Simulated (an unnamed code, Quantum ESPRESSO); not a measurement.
**Quantum ESPRESSO and the unnamed code on the carriers of Na3SeI (invented, antiperovskite type)**

Aim: do two plane-wave programs agree on the gap, masses and deformation potentials of Na3SeI (invented, antiperovskite type)?

Calculated with Quantum ESPRESSO 7.5 and the unnamed code; DFT LDA, scalar-relativistic, plane waves, GBRV ultrasoft pseudopotentials, in the first sound run; inputs show where later runs differ.

### Step 1. The structure

It takes space group Pm-3m (No. 221, cubic). Conventional cell: a = 5.335 Å, b = 5.335 Å, c = 5.335 Å, α = 90.00°, β = 90.00°, γ = 90.00°. I has 12 Na at 3.77 Å nearest. Se has 6 Na at 2.67 Å nearest. Nearest to Na lie 2 Se at 2.67 Å and 8 Na at 3.77 Å and 4 I at 3.77 Å. Farther neighbours and most contacts between anions are not listed.

Structure file:

```cif
data_structure
_symmetry_space_group_name_H-M 'Pm-3m'
_symmetry_Int_Tables_number 221
_cell_length_a 5.3351
_cell_length_b 5.3351
_cell_length_c 5.3351
_cell_angle_alpha 90.000
_cell_angle_beta 90.000
_cell_angle_gamma 90.000
_cell_volume 151.85
loop_
_atom_site_label
_atom_site_type_symbol
_atom_site_symmetry_multiplicity
_atom_site_Wyckoff_symbol
_atom_site_fract_x
_atom_site_fract_y
_atom_site_fract_z
_atom_site_occupancy
I1 I 1 a 0.00000 0.00000 0.00000 1
Se1 Se 1 b 0.50000 0.50000 0.50000 1
Na1 Na 3 c 0.50000 0.50000 0.00000 1
```

### Step 2. Ground state, Quantum ESPRESSO

The self-consistent density of the unstrained cell, on which its band runs build.

scf.in reads:

```
&control
   calculation = 'scf'
   prefix = 'x'
   outdir = './tmp'
   pseudo_dir = './pseudo'
   tprnfor = .true.
   tstress = .true.
/
&system
   ibrav = 0
   nat = 5
   ntyp = 3
   ecutwfc = 45.0
   ecutrho = 270.0
   occupations = 'fixed'
   nbnd = 22
/
&electrons
   conv_thr = 1.0d-12
   mixing_beta = 0.7
   electron_maxstep = 100
/
ATOMIC_SPECIES
 I     126.9045  I.upf
 Se     78.9710  Se.upf
 Na     22.9898  Na.upf
CELL_PARAMETERS angstrom
     5.335079231    0.000000000    0.000000000
     0.000000000    5.335079231    0.000000000
     0.000000000    0.000000000    5.335079231
ATOMIC_POSITIONS crystal
 I      0.000000000   0.000000000   0.000000000
 Se     0.500000000   0.500000000   0.500000000
 Na     0.500000000   0.500000000   0.000000000
 Na     0.500000000   0.000000000   0.500000000
 Na     0.000000000   0.500000000   0.500000000
K_POINTS automatic
 4 4 4 0 0 0
```

On the command line:

```console
OMP_NUM_THREADS=1 mpirun -n 4 pw.x -nk 4 -in scf.in > scf.out
```

Output:

```text
Program PWSCF v.7.5

     This program is part of the open-source Quantum ESPRESSO suite
     for quantum simulation of materials; please cite
         "P. Giannozzi et al., J. Phys.:Condens. Matter 21 395502 (2009);
         "P. Giannozzi et al., J. Phys.:Condens. Matter 29 465901 (2017);
         "P. Giannozzi et al., J. Chem. Phys. 152 154105 (2020);
     in publications or presentations arising from this work. More details at

     Message from routine setup:
     using ibrav=0 with symmetry is DISCOURAGED, use correct ibrav instead

     G-vector sticks info
     --------------------
     sticks:   dense  smooth     PW     G-vecs:    dense   smooth      PW
     Sum        2185    1457    421                76813    41851    6619

     Using Slab Decomposition

     bravais-lattice index     =            0
     lattice parameter (alat)  =      10.0818  a.u.
     unit-cell volume          =    1024.7531 (a.u.)^3
     number of atoms/cell      =            5
     number of atomic types    =            3
     number of electrons       =        40.00
     number of Kohn-Sham states=           22
     kinetic-energy cutoff     =      45.0000  Ry
     charge density cutoff     =     270.0000  Ry
     scf convergence threshold =      1.0E-12
     mixing beta               =       0.7000
     number of iterations used =            8  plain     mixing
     Exchange-correlation=  SLA  PZ   NOGX NOGC
                           (   1   1   0   0   0   0   0)

     celldm(1)=  10.081839  celldm(2)=   0.000000  celldm(3)=   0.000000
     celldm(4)=   0.000000  celldm(5)=   0.000000  celldm(6)=   0.000000

     crystal axes: (cart. coord. in units of alat)
               a(1) = (   1.000000   0.000000   0.000000 )
               a(2) = (   0.000000   1.000000   0.000000 )
               a(3) = (   0.000000   0.000000   1.000000 )

     reciprocal axes: (cart. coord. in units 2 pi/alat)
               b(1) = (  1.000000  0.000000  0.000000 )
               b(2) = (  0.000000  1.000000  0.000000 )
               b(3) = (  0.000000  0.000000  1.000000 )

     PseudoPot. # 1 for I  read from file:
     ./pseudo/I.upf
     Pseudo is Ultrasoft + core correction, Zval =  7.0
     Using radial grid of  893 points,  6 beta functions with:
                l(1) =   0
                l(2) =   0
                l(3) =   1
                l(4) =   1
                l(5) =   2
                l(6) =   2
     Q(r) pseudized with  8 coefficients,  rinner =    1.500   1.500   1.500
                                                       1.500   1.500

     PseudoPot. # 2 for Se read from file:
     ./pseudo/Se.upf
     Pseudo is Ultrasoft + core correction, Zval =  6.0
     Using radial grid of  877 points,  6 beta functions with:
                l(1) =   0
                l(2) =   0
                l(3) =   1
                l(4) =   1
                l(5) =   2
                l(6) =   2
     Q(r) pseudized with  8 coefficients,  rinner =    1.300   1.300   1.300
                                                       1.300   1.300

     PseudoPot. # 3 for Na read from file:
     ./pseudo/Na.upf
     Pseudo is Ultrasoft, Zval =  9.0
     Using radial grid of  819 points,  5 beta functions with:
                l(1) =   0
                l(2) =   0
                l(3) =   1
                l(4) =   1
                l(5) =   2
     Q(r) pseudized with  8 coefficients,  rinner =    1.250   1.250   1.250
                                                       1.250   1.250

     atomic species   valence    mass     pseudopotential
     I                 7.00   126.90450     I ( 1.00)
     Se                6.00    78.97100     Se( 1.00)
     Na                9.00    22.98980     Na( 1.00)

     48 Sym. Ops., with inversion, found

   Cartesian axes

     site n.     atom                  positions (alat units)
         1        I      tau(   1) = (   0.0000000   0.0000000   0.0000000  )
         2        Se     tau(   2) = (   0.5000000   0.5000000   0.5000000  )
         3        Na     tau(   3) = (   0.5000000   0.5000000   0.0000000  )
         4        Na     tau(   4) = (   0.5000000   0.0000000   0.5000000  )
         5        Na     tau(   5) = (   0.0000000   0.5000000   0.5000000  )

     number of k points=    10
                       cart. coord. in units 2pi/alat
        k(    1) = (   0.0000000   0.0000000   0.0000000), wk =   0.0312500
        k(    2) = (   0.0000000   0.0000000   0.2500000), wk =   0.1875000
        k(    3) = (   0.0000000   0.0000000  -0.5000000), wk =   0.0937500
        k(    4) = (   0.0000000   0.2500000   0.2500000), wk =   0.3750000
        k(    5) = (   0.0000000   0.2500000  -0.5000000), wk =   0.3750000
        k(    6) = (   0.0000000  -0.5000000  -0.5000000), wk =   0.0937500
        k(    7) = (   0.2500000   0.2500000   0.2500000), wk =   0.2500000
        k(    8) = (   0.2500000   0.2500000  -0.5000000), wk =   0.3750000
        k(    9) = (   0.2500000  -0.5000000  -0.5000000), wk =   0.1875000
        k(   10) = (  -0.5000000  -0.5000000  -0.5000000), wk =   0.0312500

     Dense  grid:    76813 G-vectors     FFT dimensions: (  54,  54,  54)

     Smooth grid:    41851 G-vectors     FFT dimensions: (  45,  45,  45)

     Check: negative core charge=   -0.000002

     Initial potential from superposition of free atoms

     starting charge      39.9833, renormalised to      40.0000
     Starting wfcs are   23 randomized atomic wfcs

     per-process dynamical memory:    56.6 Mb

     Self-consistent Calculation

     iteration #  1     ecut=    45.00 Ry     beta= 0.70
     Davidson diagonalization with overlap
     ethr =  1.00E-02,  avg # of iterations =  3.1

     Threshold (ethr) on eigenvalues was too large:
     Diagonalizing with lowered threshold

     Davidson diagonalization with overlap
     ethr =  6.41E-04,  avg # of iterations =  1.4

     total energy              =    -393.56280751 Ry
     estimated scf accuracy    <       0.24749966 Ry

     iteration #  2     ecut=    45.00 Ry     beta= 0.70
     Davidson diagonalization with overlap
     ethr =  6.19E-04,  avg # of iterations =  4.3

     total energy              =    -393.62868032 Ry
     estimated scf accuracy    <       0.12832151 Ry

     iteration #  3     ecut=    45.00 Ry     beta= 0.70
     Davidson diagonalization with overlap
     ethr =  3.21E-04,  avg # of iterations =  2.0

     total energy              =    -393.65741959 Ry
     estimated scf accuracy    <       0.00204907 Ry

     iteration #  4     ecut=    45.00 Ry     beta= 0.70
     Davidson diagonalization with overlap
     ethr =  5.12E-06,  avg # of iterations =  6.8

     total energy              =    -393.65795956 Ry
     estimated scf accuracy    <       0.00026807 Ry

     iteration #  5     ecut=    45.00 Ry     beta= 0.70
     Davidson diagonalization with overlap
     ethr =  6.70E-07,  avg # of iterations =  2.9

     total energy              =    -393.65799696 Ry
     estimated scf accuracy    <       0.00000756 Ry

     iteration #  6     ecut=    45.00 Ry     beta= 0.70
     Davidson diagonalization with overlap
     ethr =  1.89E-08,  avg # of iterations =  6.0

     total energy              =    -393.65800605 Ry
     estimated scf accuracy    <       0.00000042 Ry

     iteration #  7     ecut=    45.00 Ry     beta= 0.70
     Davidson diagonalization with overlap
     ethr =  1.06E-09,  avg # of iterations =  4.8

     total energy              =    -393.65800624 Ry
     estimated scf accuracy    <       0.00000015 Ry

     iteration #  8     ecut=    45.00 Ry     beta= 0.70
     Davidson diagonalization with overlap
     ethr =  3.85E-10,  avg # of iterations =  3.2

     total energy              =    -393.65800626 Ry
     estimated scf accuracy    <       0.00000002 Ry

     iteration #  9     ecut=    45.00 Ry     beta= 0.70
     Davidson diagonalization with overlap
     ethr =  4.50E-11,  avg # of iterations =  3.5

     total energy              =    -393.65800627 Ry
     estimated scf accuracy    <          8.4E-10 Ry

     iteration # 10     ecut=    45.00 Ry     beta= 0.70
     Davidson diagonalization with overlap
     ethr =  2.09E-12,  avg # of iterations =  6.3

     total energy              =    -393.65800627 Ry
     estimated scf accuracy    <          2.4E-11 Ry

     iteration # 11     ecut=    45.00 Ry     beta= 0.70
     Davidson diagonalization with overlap
     ethr =  1.00E-13,  avg # of iterations =  5.7

     total energy              =    -393.65800627 Ry
     estimated scf accuracy    <          2.2E-12 Ry

     iteration # 12     ecut=    45.00 Ry     beta= 0.70
     Davidson diagonalization with overlap
     ethr =  1.00E-13,  avg # of iterations =  1.0

     End of self-consistent calculation

          k = 0.0000 0.0000 0.0000 (  5185 PWs)   bands (ev):

   -48.5103 -48.5082 -48.5082 -21.0395 -21.0395 -21.0395 -21.0315 -21.0315
   -21.0315 -20.9926 -20.9926 -20.9926  -9.7676  -8.9984   0.1057   0.1057
     0.1057   1.4356   1.4356   1.4356   3.6484   5.6383

          k = 0.0000 0.0000 0.2500 (  5202 PWs)   bands (ev):

   -48.5100 -48.5085 -48.5082 -21.0380 -21.0380 -21.0379 -21.0321 -21.0321
   -21.0316 -20.9962 -20.9935 -20.9935  -9.7373  -8.9883  -0.0986   0.2285
     0.2285   0.8227   1.2809   1.2809   4.6515   6.3609

          k = 0.0000 0.0000-0.5000 (  5230 PWs)   bands (ev):

   -48.5096 -48.5089 -48.5082 -21.0358 -21.0357 -21.0357 -21.0334 -21.0334
   -21.0318 -21.0000 -20.9945 -20.9945  -9.7061  -8.9786  -0.2513   0.3711
     0.4050   0.4050   1.0713   1.0713   6.0310   6.4320

          k = 0.0000 0.2500 0.2500 (  5235 PWs)   bands (ev):

   -48.5098 -48.5086 -48.5084 -21.0403 -21.0366 -21.0352 -21.0340 -21.0324
   -21.0284 -21.0057 -20.9946 -20.9875  -9.7156  -8.9666  -0.2994  -0.0157
     0.3213   0.7742   1.2054   1.3398   5.0456   6.2243

          k = 0.0000 0.2500-0.5000 (  5242 PWs)   bands (ev):

   -48.5094 -48.5089 -48.5084 -21.0408 -21.0350 -21.0345 -21.0337 -21.0334
   -21.0265 -21.0116 -20.9956 -20.9853  -9.6937  -8.9446  -0.4454  -0.3189
     0.4398   1.0096   1.1023   1.1544   5.6339   5.9358

          k = 0.0000-0.5000-0.5000 (  5248 PWs)   bands (ev):

   -48.5089 -48.5089 -48.5089 -21.0435 -21.0337 -21.0337 -21.0333 -21.0333
   -21.0238 -21.0188 -20.9968 -20.9811  -9.6812  -8.9100  -0.6306  -0.6306
     0.4757   1.1343   1.2553   1.2553   5.2371   5.4413

          k = 0.2500 0.2500 0.2500 (  5226 PWs)   bands (ev):

   -48.5096 -48.5086 -48.5086 -21.0413 -21.0384 -21.0384 -21.0297 -21.0297
   -21.0276 -21.0154 -20.9879 -20.9879  -9.6991  -8.9392  -0.1474  -0.1309
    -0.1309   1.0582   1.1012   1.1012   5.6378   6.7712

          k = 0.2500 0.2500-0.5000 (  5184 PWs)   bands (ev):

   -48.5093 -48.5089 -48.5086 -21.0411 -21.0400 -21.0394 -21.0291 -21.0271
   -21.0261 -21.0222 -20.9884 -20.9844  -9.6825  -8.9112  -0.4147  -0.3007
     0.1454   0.7549   1.0566   1.2004   6.0767   6.1678

          k = 0.2500-0.5000-0.5000 (  5224 PWs)   bands (ev):

   -48.5089 -48.5089 -48.5089 -21.0435 -21.0405 -21.0405 -21.0299 -21.0266
   -21.0266 -21.0238 -20.9871 -20.9811  -9.6712  -8.8772  -0.4335  -0.4335
     0.1730   0.7754   0.9417   0.9417   6.1807   6.2810

          k =-0.5000-0.5000-0.5000 (  5232 PWs)   bands (ev):

   -48.5089 -48.5089 -48.5089 -21.0434 -21.0434 -21.0434 -21.0374 -21.0238
   -21.0238 -21.0238 -20.9811 -20.9811  -9.6611  -8.8439  -0.0793  -0.0793
    -0.0793   0.4762   0.4762   0.4762   7.4383   7.4384

     highest occupied, lowest unoccupied level (ev):     1.4356    3.6484

!    total energy              =    -393.65800627 Ry
     estimated scf accuracy    <          1.3E-13 Ry

     The total energy is the sum of the following terms:
     one-electron contribution =    -263.24065689 Ry
     hartree contribution      =     140.34853928 Ry
     xc contribution           =    -118.77209807 Ry
     ewald contribution        =    -151.99379058 Ry

     convergence has been achieved in  12 iterations

     Forces acting on atoms (cartesian axes, Ry/au):

     atom    1 type  1   force =     0.00000000    0.00000000    0.00000000
     atom    2 type  2   force =     0.00000000    0.00000000    0.00000000
     atom    3 type  3   force =     0.00000000    0.00000000    0.00000000
     atom    4 type  3   force =     0.00000000    0.00000000    0.00000000
     atom    5 type  3   force =     0.00000000    0.00000000    0.00000000

     Total force =     0.000000     Total SCF correction =     0.000000

     Computing stress (Cartesian axis) and pressure

          total   stress  (Ry/bohr**3)                   (kbar)     P=       -0.23
  -0.00000156   0.00000000   0.00000000           -0.23        0.00        0.00
   0.00000000  -0.00000156   0.00000000            0.00       -0.23        0.00
   0.00000000   0.00000000  -0.00000156            0.00        0.00       -0.23

     Writing all to output data dir ./tmp/x.save/ :
     XML data file, charge density, pseudopotentials, collected wavefunctions

   JOB DONE.
```

Wall time 12 s (4 MPI ranks of Arm Neoverse V2, shared host); peak memory 0.18 GiB.

A gap read on the k-mesh alone can miss the band edges.

This step gave:

| Property | Result |
| --- | --- |
| free energy | -5355.9900 eV |
| energy per atom | -1071.1980 eV |
| volume per atom | 30.37 Å³ |
| pressure | -0.02300 GPa |
| gap on the ground-state mesh | 2.213 eV |

At this level the gap is 2.21 eV on the k-mesh of the self-consistent run, which can miss the band edges.

(Part 1 of 5 ends here.)

[Launcher and loader lines and one remark on files are left out of these logs.]

[Logs are printed without paths, hosts, clocks, repeated set-up lines and the standing remarks that a program may print on its own settings, such as how far it seeks lower states.]

[Hosts, paths, dates, database ids (printed as entryN), source tags and the programs' standing remarks are cut or masked in the printed files.]
